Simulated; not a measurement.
# What other settings do to the phonons of (AlP)2(ZnSe)2 [001] superlattice, started as zinc blende

Which inputs matter for the phonons of (AlP)2(ZnSe)2 [001] superlattice, started as zinc blende, and which break the run?

Method: DFT PBEsol, scalar-relativistic, plane waves, PAW.

The structure was built from a prototype and need not be the compound's stable phase.

### 1. The starting structure

The structure is orthorhombic, space group Pmm2 (No. 25). Conventional cell: a = 3.913 Å, b = 3.940 Å, c = 11.111 Å, α = 90.00°, β = 90.00°, γ = 90.00°. Nearest to Al lie 2 P at 2.34 Å and 2 Se at 2.47 Å. Nearest to Al lie 4 P at 2.34 to 2.42 Å. P has 4 Al at 2.34 to 2.42 Å nearest. Nearest to P lie 2 Zn at 2.31 Å and 2 Al at 2.34 Å. Nearest to Se lie 4 Zn at 2.38 to 2.50 Å. Se has 2 Al at 2.47 Å and 2 Zn at 2.49 Å nearest. Farther neighbours and most contacts between anions are not listed.

### 2. Modes at Γ

The cell comes from relaxations at this level that are not shown. The zone centre is the only wavevector solved here; it holds the modes that light can see, as far as symmetry allows. The response to a homogeneous field gives the Born charges and the dielectric tensor, and its change with displacement the Raman tensors.

The input, input.yaml:

```yaml
crystal:
  lattice:
    - [2.7668243722, 2.7668243722, 0.0]
    - [-2.7857816791, 2.7857816791, 0.0]
    - [0.0, 0.0, 11.1109756707]
  atoms:
    - { symbol: Al, position: [0.0, 0.0, 0.0151415468] }
    - { symbol: Al, position: [0.5, 0.5, 0.2565447416] }
    - { symbol: P, position: [0.5, 0.0, 0.1301601315] }
    - { symbol: P, position: [0.0, 0.5, 0.3724658675] }
    - { symbol: Se, position: [0.5, 0.0, 0.6216769661] }
    - { symbol: Se, position: [0.0, 0.5, 0.8808323766] }
    - { symbol: Zn, position: [0.0, 0.0, 0.4814087847] }
    - { symbol: Zn, position: [0.5, 0.5, 0.7417695856] }
kpoints:
  mp_grid: { grid: [8, 8, 2] }
hamiltonian:
  xc: pbesol
scf:
  occupations: { method: fixed }
output:
  eigenvalues: true
phonons:
  method: dfpt
  dielectric: true
  rigid_motions: translations
  raman: true
```

Started as:

```bash
> dft run input.yaml --threads 8 --pin off --max-ram 14336MiB --backend cpu --events-out ev --progress --plain --runs-dir out
```

Numbers of over 12 decimals in the logs are rounded to 6 here.

What it wrote:

```text
Engine: dft, x86_64-unknown-linux-gnu
Pseudopotentials: kind: paw
Pseudopotential: Al, paw, valence charge 3, recommended cutoff 420 eV (normal), Al.paw
Pseudopotential: P, paw, valence charge 5, recommended cutoff 420 eV (normal), P.paw
Pseudopotential: Se, paw, valence charge 16, recommended cutoff 420 eV (normal), Se.paw
Pseudopotential: Zn, paw, valence charge 12, recommended cutoff 420 eV (normal), Zn.paw
Functional definition: PBEsol
  exchange = pbesol_x
  correlation = pbesol_c
Crystal: 8 atoms, lattice volume = 171.282 Å³
Basis set: ecut = 420 eV, 3385 PW (Γ), exchange–correlation on 54×54×150 points (8 copies of the dense FFT grid, shifted against one another)
Bands: 44, of which v1, the nominal top of the filled ones, is band 36 counted from 1 (35 counted from 0)
Symmetry: 4 space group operations
k-points: 68 of 128 (irreducible under 1 space group operation, time reversal used)
Non-local potential: Al, projectors of the file, l = 0: 2, l = 1: 2, l = 2: 1
Non-local potential: P, projectors of the file, l = 0: 2, l = 1: 2, l = 2: 2
Non-local potential: Se, projectors of the file, l = 0: 2, l = 1: 2, l = 2: 3, l = 3: 1
Non-local potential: Zn, projectors of the file, l = 0: 2, l = 1: 2, l = 2: 3, l = 3: 1
PAW form: soft (Blöchl's): semilocal exchange-correlation on the pseudo side does not see the compensation charge
PAW frozen core: Al, regenerated for the run's functional, and the local potential with it (the file was generated under x = pbe(κ = 0.804, μ = 0.219515), c = pbe(β = 0.066725))
PAW frozen core: P, regenerated for the run's functional, and the local potential with it (the file was generated under x = pbe(κ = 0.804, μ = 0.219515), c = pbe(β = 0.066725))
PAW frozen core: Se, regenerated for the run's functional, and the local potential with it (the file was generated under x = pbe(κ = 0.804, μ = 0.219515), c = pbe(β = 0.066725))
PAW frozen core: Zn, regenerated for the run's functional, and the local potential with it (the file was generated under x = pbe(κ = 0.804, μ = 0.219515), c = pbe(β = 0.066725))
PAW one-centre angular grid: Al, 110 points (default); XC on 64 Gauss nodes
PAW one-centre angular grid: P, 110 points (default); XC on 64 Gauss nodes
PAW one-centre angular grid: Se, 590 points (default); XC on 64 Gauss nodes
PAW one-centre angular grid: Zn, 590 points (default); XC on 64 Gauss nodes
Initial density: superposition of atomic densities (neutral atoms: chi_scale 0, normalization atom), corrected by the library's trained network
Initial wavefunctions: pseudopotential atomic-orbital guess
Functional: x = pbesol(κ = 0.804, μ = 0.123457), c = pbesol(β = 0.046)
SCF iter   1: F=—  HF=-19944.048185 eV  |F-HF|=—  |Δ(HF+E_count)|=         —  Δρ=3.82e-3  dr2=4.78e-2  ethr=1.77e-3  ⟨swp⟩=5.7  Hψ=11393  notcnv=0  defer=370
preconditioner: auto → Resta (q_TF=auto, 2.361 Å⁻¹)  ε∞=5.6  [insulator: Δε(μ)=1.204 eV  Ē_g=9.506 eV  n_scr=48 (ndim 8)  ℏωp=20.5 eV  f_vac=0.013  ε∞_Penn≈5.6]
SCF iter   2: F=—  HF=-19944.035276 eV  |F-HF|=—  |Δ(HF+E_count)|=   1.29e-2  Δρ=1.56e-3  dr2=9.65e-3  ethr=6.64e-5  ⟨swp⟩=2.6  Hψ=5076  notcnv=0  defer=408
SCF iter   3: F=—  HF=-19944.033787 eV  |F-HF|=—  |Δ(HF+E_count)|=   1.49e-3  Δρ=1.27e-3  dr2=2.05e-3  ethr=1.34e-5  ⟨swp⟩=3.0  Hψ=4620  notcnv=0  defer=408
SCF iter   4: F=—  HF=-19944.033013 eV  |F-HF|=—  |Δ(HF+E_count)|=   7.74e-4  Δρ=3.53e-4  dr2=2.91e-4  ethr=2.85e-6  ⟨swp⟩=2.0  Hψ=4422  notcnv=0  defer=408
SCF iter   5: F=—  HF=-19944.033055 eV  |F-HF|=—  |Δ(HF+E_count)|=   4.27e-5  Δρ=1.08e-4  dr2=2.70e-5  ethr=4.04e-7  ⟨swp⟩=2.0  Hψ=4333  notcnv=0  defer=402
SCF iter   6: F=—  HF=-19944.033077 eV  |F-HF|=—  |Δ(HF+E_count)|=   2.16e-5  Δρ=1.09e-4  dr2=1.30e-5  ethr=3.74e-8  ⟨swp⟩=2.1  Hψ=4889  notcnv=0  defer=393
SCF iter   7: F=—  HF=-19944.033072 eV  |F-HF|=—  |Δ(HF+E_count)|=   4.92e-6  Δρ=1.95e-5  dr2=5.27e-7  ethr=1.81e-8  ⟨swp⟩=2.0  Hψ=4276  notcnv=0  defer=393
SCF iter   8: F=—  HF=-19944.033071 eV  |F-HF|=—  |Δ(HF+E_count)|=   9.46e-7  Δρ=8.16e-6  dr2=9.97e-8  ethr=7.32e-10  ⟨swp⟩=2.1  Hψ=5072  notcnv=0  defer=390
SCF iter   9: F=—  HF=-19944.033071 eV  |F-HF|=—  |Δ(HF+E_count)|=   7.67e-8  Δρ=2.91e-6  dr2=1.36e-8  ethr=1.38e-10  ⟨swp⟩=2.0  Hψ=4877  notcnv=0  defer=390
SCF iter  10: F=—  HF=-19944.033071 eV  |F-HF|=—  |Δ(HF+E_count)|=   1.62e-8  Δρ=8.10e-7  dr2=1.47e-9  ethr=1.89e-11  ⟨swp⟩=2.0  Hψ=4882  notcnv=0  defer=390
[...]
SCF iter  12: F=-19944.033071 eV  HF=-19944.033071 eV  |F-HF|=5.46e-11  |Δ(HF+E_count)|=  1.27e-10  Δρ=1.85e-7  dr2=5.53e-11  ethr=1.00e-12  ⟨swp⟩=17.1  Hψ=22344  notcnv=0
SCF 1 converged in 12 iterations: F = -19944.033071 eV  dr2 = 5.53e-11
  greatest PAW one-centre occupation: 1.000 electrons in one spin orbital (limit 2), on the Se atom at site 4 (counted from 0), in its partial waves of l = 2
DFPT response loops at Γ: preconditioner auto → Resta (q_TF=auto, 2.361 Å⁻¹)  ε∞=7.0 (no band partly filled); β = 1.00, the filter's whole step (`scf.mixing.beta` (0.50) is not read by the response loops at its default; to damp them type it under 1.00, their step now; it binds the ground state too); Broyden in place of MSR1
── the response to a field inside a basis, on 14×14×6 k-points: an SCF that follows is theirs, and a resumed run solves both again ──
Bands: 37, of which v1, the nominal top of the filled ones, is band 36 counted from 1 (35 counted from 0)
k-points: 147
Initial density: handed on by an earlier stage of this run
Initial wavefunctions: pseudopotential atomic-orbital guess (no wavefunctions were taken with the density)
Eigensolver: Dense (147 Hₖ)
SCF iter   1: F=—  HF=-19943.857626 eV  |F-HF|=—  |Δ(HF+E_count)|=         —  Δρ=4.45e-4  dr2=1.43e-4  ethr=1.00e-1
preconditioner: auto → Resta (q_TF=auto, 2.361 Å⁻¹)  ε∞=7.5  [insulator: Δε(μ)=1.282 eV  Ē_g=8.019 eV  n_scr=48 (ndim 8)  ℏωp=20.5 eV  f_vac=0.009  ε∞_Penn≈7.5]
SCF iter   2: F=—  HF=-19943.857639 eV  |F-HF|=—  |Δ(HF+E_count)|=   1.26e-5  Δρ=2.16e-4  dr2=3.93e-5  ethr=1.99e-7
SCF iter   3: F=—  HF=-19943.857649 eV  |F-HF|=—  |Δ(HF+E_count)|=   9.97e-6  Δρ=1.24e-4  dr2=1.38e-5  ethr=5.45e-8
SCF iter   4: F=—  HF=-19943.857654 eV  |F-HF|=—  |Δ(HF+E_count)|=   4.71e-6  Δρ=2.15e-5  dr2=9.89e-7  ethr=1.92e-8
SCF iter   5: F=—  HF=-19943.857654 eV  |F-HF|=—  |Δ(HF+E_count)|=   3.60e-7  Δρ=1.05e-5  dr2=2.37e-7  ethr=1.37e-9
SCF iter   6: F=—  HF=-19943.857654 eV  |F-HF|=—  |Δ(HF+E_count)|=   6.79e-8  Δρ=7.85e-6  dr2=8.33e-8  ethr=3.29e-10
SCF iter   7: F=—  HF=-19943.857654 eV  |F-HF|=—  |Δ(HF+E_count)|=   1.38e-8  Δρ=2.04e-6  dr2=8.19e-9  ethr=1.16e-10
[...]
k-point 2: bands = [... 32 lower, 4.8867, 5.5616, 5.9473, 6.0262, 8.0544, 8.6459, 9.0224, 9.6477, ... 4 higher]
  k-point 67: bands = [... 32 lower, 3.5508, 3.6957, 4.0607, 4.3167, 8.2633, 8.8076, 9.3056, 9.3445, ... 4 higher]
--- Phonons (Γ-DFPT): 16 representative perturbations + reference, on 68 of 128 k-points (Σ response iterations 59) ---
  k mesh reduced under 1 symmetry operation, with k and −k counted as one. Each operation leaves every solved perturbation unchanged. A smaller set is not considered because the run solves the response to a homogeneous field
  ASR residual: 1.434e-4 → 0.000e0 eV/Å²; symmetrization residual: 4.005e-5 eV/Å²
  ASR residual per site (eV/Å²): 3.28e-5 2.69e-5 1.86e-5 4.41e-5 2.39e-5 9.47e-6 1.43e-4 1.22e-4
  Γ frequencies (cm⁻¹): 0.00 0.00 0.00 55.61 67.75 77.24 83.69 112.27 124.57 135.99 147.18 172.59 181.31 220.18 224.57 249.39 279.79 294.35 355.16 371.73 419.49 432.74 442.04 458.72
  ε∞ (high-frequency dielectric tensor):
        8.095113    -0.147337     0.000000
       -0.147337     8.095113    -0.000000
        0.000000    -0.000000     8.283911
  ε⁰ (static dielectric tensor: ions relaxed, cell fixed):
       10.823998    -0.076424     0.000000
       -0.076424    10.823998    -0.000000
        0.000000    -0.000000    11.083242
  ε⁰ − ε∞ (ionic part):
        2.728884     0.070913     0.000000
        0.070913     2.728884    -0.000000
        0.000000    -0.000000     2.799331
  softest optical mode at Γ: 55.61 cm⁻¹; the repairs (sum rule, projections) moved no ω² at Γ by more than (3.23 cm⁻¹)²
  Born effective charges Z* (e; rows j = field, columns β = displacement):
    site 0:
         2.45936   -0.04728    0.00000
        -0.04728    2.45936   -0.00000
         0.00000    0.00000    2.38726
    site 1:
         2.29599    0.00360    0.00000
         0.00360    2.29599    0.00000
         0.00000    0.00000    1.92738
    site 2:
        -2.26643   -0.03118   -0.00000
        -0.03118   -2.26643   -0.00000
        -0.00000   -0.00000   -2.05655
    site 3:
        -2.19619   -0.12791   -0.00000
        -0.12791   -2.19619   -0.00000
        -0.00000   -0.00000   -1.96315
    site 4:
        -1.91745    0.08630   -0.00000
         0.08630   -1.91745   -0.00000
        -0.00000    0.00000   -2.19518
    site 5:
        -2.05024    0.17355   -0.00000
         0.17355   -2.05024    0.00000
        -0.00000    0.00000   -2.34289
    site 6:
         1.74514    0.00781    0.00000
         0.00781    1.74514    0.00000
         0.00000    0.00000    1.96198
    site 7:
         1.92982   -0.06488    0.00000
        -0.06488    1.92982    0.00000
         0.00000    0.00000    2.28115
  Z* charge neutrality: 1.763e-2 e pre-enforcement
  solved inside a basis spanned on kpoints, on 14×14×6 k-points transformed towards the longest dipole: ε∞ is read to err by 5.3e-2, Z* by 2.4e-2 e (field_mesh: kpoints solves on kpoints); Z* is corrected for what the basis lacks
  Raman tensors (in the event stream and the table raman_tensors.tsv): an entry may err by 5.9e-1 Å², one of the second-order susceptibility by 1.5e0 pm/V (basis, points and sum rule); their sum over the sites missed zero by 1.525e-2 Å² ahead of its enforcement
  optical modes at Γ without the LO–TO term, one row a degenerate level:
      ω (cm⁻¹)  modes    IR ((D/Å)²/amu)  static Raman (Å⁴/amu)  depolarisation
         55.61      1             0.0108                 0.3043           0.750
         67.75      1             0.0015                19.9530           0.750
         77.24      1             0.0012                 2.2631           0.750
         83.69      1             0.0337                19.0453           0.750
        112.27      1             0.0201                34.1048           0.750
        124.57      1             0.0004                 2.0237           0.750
        135.99      1             0.3376                 8.9333           0.038
        147.18      1             0.0001                14.7407           0.010
        172.59      1             2.6406                28.9749           0.750
        181.31      1             1.4198                31.4504           0.750
        220.18      1             3.7517               188.4713           0.019
        224.57      1             2.1755               118.6866           0.021
        249.39      1             2.4980                 9.0486           0.750
        279.79      1             5.4832                 9.5930           0.750
        294.35      1             1.7967                52.0235           0.125
        355.16      1             1.2415                87.4123           0.750
        371.73      1            12.6151                44.7742           0.750
        419.49      1             0.1807                49.0294           0.158
        432.74      1            12.0339               915.8141           0.025
        442.04      1             1.9657                40.8673           0.750
        458.72      1            15.7010                68.1512           0.750
  optical modes at Γ + LO–TO along q̂ = [1.0000, 0.0000, 0.0000]:
      ω (cm⁻¹)  modes    IR ((D/Å)²/amu)  static Raman (Å⁴/amu)  depolarisation
         55.67      1             0.0082                 0.1899           0.750
         67.76      1             0.0011                19.9608           0.750
         77.25      1             0.0010                 2.2735           0.750
         83.80      1             0.0253                21.1013           0.750
        112.32      1             0.0157                34.2843           0.750
        124.57      1             0.0003                 2.1046           0.750
        135.99      1             0.3376                 8.9333           0.038
        147.18      1             0.0001                14.7407           0.010
        175.71      1             1.0546                 3.6852           0.750
        184.72      1             2.6739                31.3276           0.750
        220.18      1             3.7517               188.4713           0.019
        224.57      1             2.1755               118.6866           0.021
        252.07      1             1.1900                 8.0418           0.750
        286.31      1             4.4504                14.8597           0.750
        294.35      1             1.7967                52.0235           0.125
        355.89      1             0.4586                75.9424           0.750
        383.77      1            15.3334                99.7491           0.750
        419.49      1             0.1807                49.0294           0.158
        432.74      1            12.0339               915.8141           0.025
[...]
optical modes at Γ + LO–TO along q̂ = [0.0000, 1.0000, 0.0000]:
      ω (cm⁻¹)  modes    IR ((D/Å)²/amu)  static Raman (Å⁴/amu)  depolarisation
[...]
optical modes at Γ + LO–TO along q̂ = [0.0000, 0.0000, 1.0000]:
      ω (cm⁻¹)  modes    IR ((D/Å)²/amu)  static Raman (Å⁴/amu)  depolarisation
[...]
181.31      1             1.4198                31.4504           0.750
        222.69      1             0.0723                14.0799           0.475
        238.00      1             3.8264               289.9484           0.035
        249.39      1             2.4980                 9.0486           0.750
        279.79      1             5.4832                 9.5930           0.750
        299.10      1             1.9093               116.5501           0.147
        355.16      1             1.2415                87.4123           0.750
        371.73      1            12.6151                44.7742           0.750
        419.61      1             0.0284                82.1847           0.104
        442.04      1             1.9657                40.8673           0.750
        455.14      1            14.2780              1118.1996           0.075
        458.72      1            15.7010                68.1512           0.750
[key lines of the parts left out:]
SCF converged after 12 iterations
Free energy (F): -19944.033071 eV
Fermi energy:    6.458445 eV
```

Elapsed: 13 min, on 8 threads of Intel Xeon 6975P-C (Granite Rapids), shared host; peak memory 4.4 GiB.

In the SCF lines HF is the Harris–Foulkes energy and dr2 the Hartree energy of the density residual, in eV; the loop may stop once dr2 is under the threshold and the program's other checks hold. Hψ counts applications of the Hamiltonian.

This step gave:

```
gap on the k-mesh                                       : 1.215 eV
volume per atom                                         : 21.41 Å³
sum-rule residual before enforcement                    : 1.43e-4 eV/Å²
miss of the charge sum rule                             : 0.01763 e
estimated error of the dielectric tensor                : 0.05299
estimated error of the Born charges                     : 0.02352 e
point group                                             : mm2
highest optical mode at the zone centre (no LO-TO term) : 458.7 cm⁻¹
lowest optical zone-centre mode                         : 55.61 cm⁻¹
mean high-frequency dielectric constant                 : 8.158
largest Born charge (third of the trace)                : 2.435 e
mean static dielectric constant                         : 10.91
top of the zone-centre spectrum with the field          : 475.4 cm⁻¹
```

Without the LO-TO term. Patterns of degenerate modes are one choice out of their space. Modes at Γ, with each element's share of the kinetic energy:

```csv
mode,frequency (cm⁻¹),symmetry,Al %,P %,Se %,Zn %
1,0.0,acoustic,13,15,39,32
2,0.0,acoustic,13,15,39,32
3,0.0,acoustic,13,15,39,32
4,55.6,B1,0,1,37,62
5,67.8,B2,9,9,38,45
6,77.2,B2,13,13,35,39
7,83.7,B1,34,35,10,22
8,112.3,B2,43,37,11,9
9,124.6,B1,49,47,1,2
10,136.0,A1,7,7,50,36
11,147.2,A1,18,24,25,33
12,172.6,B1,0,0,54,46
13,181.3,B1,2,3,59,36
14,220.2,A1,3,10,45,42
15,224.6,A1,10,10,33,47
16,249.4,B2,0,0,51,49
17,279.8,B2,73,0,27,0
18,294.4,A1,23,64,5,8
19,355.2,B2,3,73,0,24
20,371.7,B2,46,52,0,2
21,419.5,A1,70,27,2,0
22,432.7,A1,56,43,0,0
23,442.0,B1,50,50,0,0
24,458.7,B1,51,49,0,0
```

Displacements in mode 4 (55.6 cm⁻¹), the largest set to 1:
```
Al1  0.00  0.00  0.00
Al2 -0.19 -0.19  0.00
P3  -0.04 -0.04  0.00
P4  -0.22 -0.22  0.00
Se5 -0.63 -0.63  0.00
Se6  0.70  0.70  0.00
Zn7 -0.89 -0.89  0.00
Zn8  1.00  1.00  0.00
```

Displacements in mode 17 (279.8 cm⁻¹), the largest set to 1:
```
Al1  1.00 -1.00  0.00
Al2 -0.09  0.09  0.00
P3   0.03 -0.03  0.00
P4   0.02 -0.02  0.00
Se5  0.01 -0.01  0.00
Se6 -0.35  0.35  0.00
Zn7 -0.01  0.01  0.00
Zn8  0.02 -0.02  0.00
```

Before it was imposed, the acoustic sum rule was missed by 1.4e-4 eV/Å² and the charge sum rule by 0.018 e. Small misses are needed for a sound result but don't prove that mesh and cutoff are converged. The lowest optical mode is real, 55.6 cm⁻¹.

The log warns of the k mesh: “the force constants stand on the 8×8×2 k-mesh, whose period is 9.13 times the interband length at k = (0.0000, 0.0000, 0.0000), direct gap 1.215 eV, under 14: take them and everything formed from them as unconverged”.

(Continued in part 2 of 2.)

[Logs are printed without paths, hosts, clocks, repeated set-up lines and the standing remarks that a program may print on its own settings, such as how far it seeks lower states.]

[Hosts, paths, dates, database ids (printed as entryN), source tags and the programs' standing remarks are cut or masked in the printed files.]
